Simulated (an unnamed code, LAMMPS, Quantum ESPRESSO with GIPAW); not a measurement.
# From local structure to NMR parameters in Si12B2O27

The model is an amorphous boron-doped silica of 41 atoms, Si12B2O27, relaxed by DFT.

```
Si B O
1.0
     8.60438   -0.51018    0.34106
    -0.51018    8.46561   -0.21722
     0.34106   -0.21722    8.14095
Si B O
12 2 27
Direct
  0.28155 0.59732 0.09483
  0.41262 0.95152 0.19054
  0.74861 0.06225 0.33639
  0.82482 0.60237 0.98105
  0.07690 0.96744 0.39240
  0.68277 0.89387 0.65891
  0.46651 0.10168 0.85989
  0.76954 0.43403 0.32972
  0.07657 0.59789 0.43697
  0.14310 0.12812 0.73828
  0.51685 0.45534 0.87124
  0.10122 0.49735 0.78802
  0.92764 0.89107 0.86849
  0.56261 0.57289 0.56397
  0.38597 0.76692 0.12283
  0.25953 0.98875 0.31423
  0.03867 0.78010 0.43205
  0.65148 0.59636 0.91909
  0.84322 0.85783 0.73222
  0.91438 0.49661 0.83786
  0.03606 0.02236 0.87812
  0.14128 0.31566 0.78664
  0.07939 0.08552 0.55748
  0.40440 0.07818 0.05037
  0.38686 0.45511 0.02943
  0.75357 0.24495 0.28462
  0.71377 0.03913 0.53366
  0.15496 0.57414 0.60894
  0.46717 0.50603 0.69332
  0.91348 0.47969 0.44683
  0.56964 0.27645 0.84789
  0.60741 0.47661 0.43128
  0.59101 0.97022 0.25473
  0.32306 0.08836 0.73993
  0.56976 0.95625 0.81080
  0.90724 0.78689 0.99408
  0.81347 0.52999 0.16197
  0.60892 0.73336 0.56154
  0.92773 0.00889 0.29119
  0.17839 0.60981 0.93729
  0.18473 0.55058 0.27017
```

Atoms are numbered through the whole cell, in this order.

| atom | surroundings | further | mean bond (Å) | bridge angle (°) |
| --- | --- | --- | --- | --- |
| Si1 | Q4 | next 4 Si | 1.632 | 143 |
| Si2 | Q4 | next 4 Si | 1.637 | 151 |
| Si3 | Q4 | next 4 Si | 1.644 | 146 |
| Si4 | Q4 | next 1 B, 3 Si | 1.626 | 139 |
| Si5 | Q4 | next 4 Si | 1.643 | 150 |
| Si6 | Q4 | next 2 B, 2 Si | 1.623 | 142 |
| Si7 | Q4 | next 4 Si | 1.626 | 137 |
| Si8 | Q4 | next 1 B, 3 Si | 1.625 | 148 |
| Si9 | Q4 | next 4 Si | 1.632 | 145 |
| Si10 | Q4 | next 1 B, 3 Si | 1.628 | 146 |
| Si11 | Q4 | next 1 B, 3 Si | 1.632 | 130 |
| Si12 | Q4 | next 4 Si | 1.632 | 142 |
| B13 | B[3] | next 3 Si | 1.374 | 133 |
| B14 | B[3] | next 3 Si | 1.379 | 138 |
| O15 | bridging Si-O-Si | - | 1.623 | 154 |
| O16 | bridging Si-O-Si | - | 1.644 | 157 |
| O17 | bridging Si-O-Si | - | 1.625 | 155 |
| O18 | bridging Si-O-Si | - | 1.616 | 135 |
| O19 | bridging B-O-Si | - | 1.498 | 141 |
| O20 | bridging Si-O-Si | - | 1.631 | 129 |
| O21 | bridging B-O-Si | - | 1.505 | 133 |
| O22 | bridging Si-O-Si | - | 1.619 | 161 |
| O23 | bridging Si-O-Si | - | 1.628 | 148 |
| O24 | bridging Si-O-Si | - | 1.618 | 138 |
| O25 | bridging Si-O-Si | - | 1.637 | 128 |
| O26 | bridging Si-O-Si | - | 1.621 | 151 |
| O27 | bridging Si-O-Si | - | 1.628 | 138 |
| O28 | bridging Si-O-Si | - | 1.639 | 138 |
| O29 | bridging B-O-Si | - | 1.513 | 129 |
| O30 | bridging Si-O-Si | - | 1.626 | 136 |
| O31 | bridging Si-O-Si | - | 1.636 | 131 |
| O32 | bridging B-O-Si | - | 1.505 | 138 |
| O33 | bridging Si-O-Si | - | 1.654 | 157 |
| O34 | bridging Si-O-Si | - | 1.629 | 141 |
| O35 | bridging Si-O-Si | - | 1.619 | 140 |
| O36 | bridging B-O-Si | - | 1.508 | 126 |
| O37 | bridging Si-O-Si | - | 1.622 | 168 |
| O38 | bridging B-O-Si | - | 1.500 | 148 |
| O39 | bridging Si-O-Si | - | 1.667 | 138 |
| O40 | bridging Si-O-Si | - | 1.638 | 140 |
| O41 | bridging Si-O-Si | - | 1.640 | 151 |

**Question.** What NMR parameters does DFT with PBE give for these sites (GIPAW shieldings, PAW field gradients)?

Reference lines, from the same functional and files: 11B: δ = (94.1 − σ) / 0.982, zero at BF3·OEt2, fitted to 4 measured sites in BN, Ca(BH4)2, CaB2Si2O8 and Na2Al2B2O7, with a scatter of 0.19 ppm (standard error over the points kept); 29Si: δ = (307.6 − σ) / 1.246, zero at TMS, fitted to 11 measured sites in Al2Si2O5(OH)4, Al2SiO5, BaSiO3, Li2Si2O5, LiAlSi2O6, Mg3Si4O10(OH)2, Na2Si2O5, SiO2 and SrLi2SiO4 and others, with a scatter of 1.4 ppm (standard error over the points kept); 17O: δ = (263.5 − σ) / 1.182, zero at liquid water, fitted to 7 measured sites in Al2O3, Li2SO4·H2O, MgO, Na2Si2O5 and SiO2, with a scatter of 5.0 ppm (standard error over the points kept). Those crystals were relaxed in atoms and cell by the unnamed code on the PAW set used for this model (soft_1). The σ that goes into the lines is σ_iso plus the shape term of a spherical sample, 7.0 ppm here. NaBH4 (an ordered model of a disordered phase, 8 ppm off the line) was left out of the boron fit. The silicon line rests on four-coordinate oxides alone. Of the shifts, some of 29Si (fitted from -108.5 to -68 ppm) lie beyond the fitted range, where the error can exceed the scatter.

σ_iso holds no macroscopic shape term. C_Q is for 11B and 17O.

```csv
atom,σ_iso (ppm),span (ppm),δ_iso (ppm),C_Q (MHz),η_Q
Si1,433.2,19.6,-106.4,-,-
Si2,443.2,19.5,-114.4,-,-
Si3,434.6,19.4,-107.6,-,-
Si4,424.7,10.0,-99.6,-,-
Si5,441.0,24.8,-112.7,-,-
Si6,436.1,12.1,-108.8,-,-
Si7,425.5,8.1,-100.2,-,-
Si8,439.5,21.3,-111.5,-,-
Si9,434.2,13.5,-107.2,-,-
Si10,435.5,10.5,-108.2,-,-
Si11,419.5,21.0,-95.4,-,-
Si12,430.0,22.7,-103.9,-,-
B13,74.1,13.9,13.3,2.49,0.18
B14,75.7,8.0,11.7,2.59,0.08
O15,209.4,-,39.9,-6.58,0.05
O16,205.2,-,43.4,-7.38,0.16
O17,198.2,-,49.3,-6.59,0.02
O18,195.3,-,51.8,-5.33,0.57
O19,174.9,-,69.1,-6.69,0.65
O20,189.6,-,56.6,-5.40,0.27
O21,175.9,-,68.2,-6.04,0.51
O22,215.8,-,34.4,-6.75,0.13
O23,211.4,-,38.2,-6.51,0.25
O24,205.2,-,43.4,-5.80,0.21
O25,192.5,-,54.1,-5.63,0.48
O26,215.6,-,34.6,-6.56,0.26
O27,196.6,-,50.7,-5.83,0.43
O28,211.4,-,38.2,-6.49,0.17
O29,170.7,-,72.6,-6.56,0.88
O30,205.0,-,43.6,-5.68,0.27
O31,203.6,-,44.8,-5.80,0.52
O32,177.8,-,66.6,-6.60,0.64
O33,212.7,-,37.1,-7.60,0.17
O34,209.9,-,39.4,-6.01,0.31
O35,209.7,-,39.6,-5.72,0.17
O36,163.8,-,78.5,-5.82,0.38
O37,216.5,-,33.8,-6.79,0.03
O38,180.2,-,64.6,-6.72,0.50
O39,200.2,-,47.6,-7.56,0.12
O40,191.3,-,55.2,-6.24,0.20
O41,213.6,-,36.3,-6.78,0.10
```

Over the 12 sites of class Q4, δ_iso falls with the mean bridging angle, by 0.94 ppm for each degree (correlation -0.95). The shares of structural units belong to this one small cell, cooled at 20 K/ps, and are not those of a real glass; strain and the lack of motion tend to raise C_Q of tetrahedral and modifier sites. In tests on four oxide crystals this set-up gave field gradients 4 to 9 % above those of a second PAW code at oxygen, and 6 % below at Al in corundum. The response used a single k-point, (¼, ¼, ¼). In tests on three oxide cells of about 25 atoms that left errors of 1 to 3.5 ppm on Si and Al, under 1 ppm on B, Li and H and 5 to 12 ppm on O (r.m.s., against a shifted 2×2×2 mesh); other nuclei were not tested. Spans missed by up to 10 ppm on Si and Al and by tens of ppm on O, so none are given for anions.

Wall times in the study that this comes from, which may hold more runs than are used here (PBE, Si12B2O27, 41 atoms), on shared hosts:

| program | run | k-mesh | cutoff | hardware | wall time |
| --- | --- | --- | --- | --- | --- |
| unnamed code | SCF and fields at the nuclei | 2×2×2 | 420 eV | 4 threads of Arm Neoverse V2 | 20 s |

Each time is that of one step. Some steps read the files of earlier runs, which need not all be listed here.

[Logs are printed without paths, hosts, clocks, repeated set-up lines and the standing remarks that a program may print on its own settings, such as how far it seeks lower states.]

[Hosts, paths, dates, database ids (printed as entryN), source tags and the programs' standing remarks are cut or masked in the printed files.]

[Where a shifted k mesh is named, it is that of the shielding runs; field gradients and relaxations by the unnamed code can have run on the unshifted mesh.]

[This study's Quantum ESPRESSO runs used a patched development version (8.0dev).]
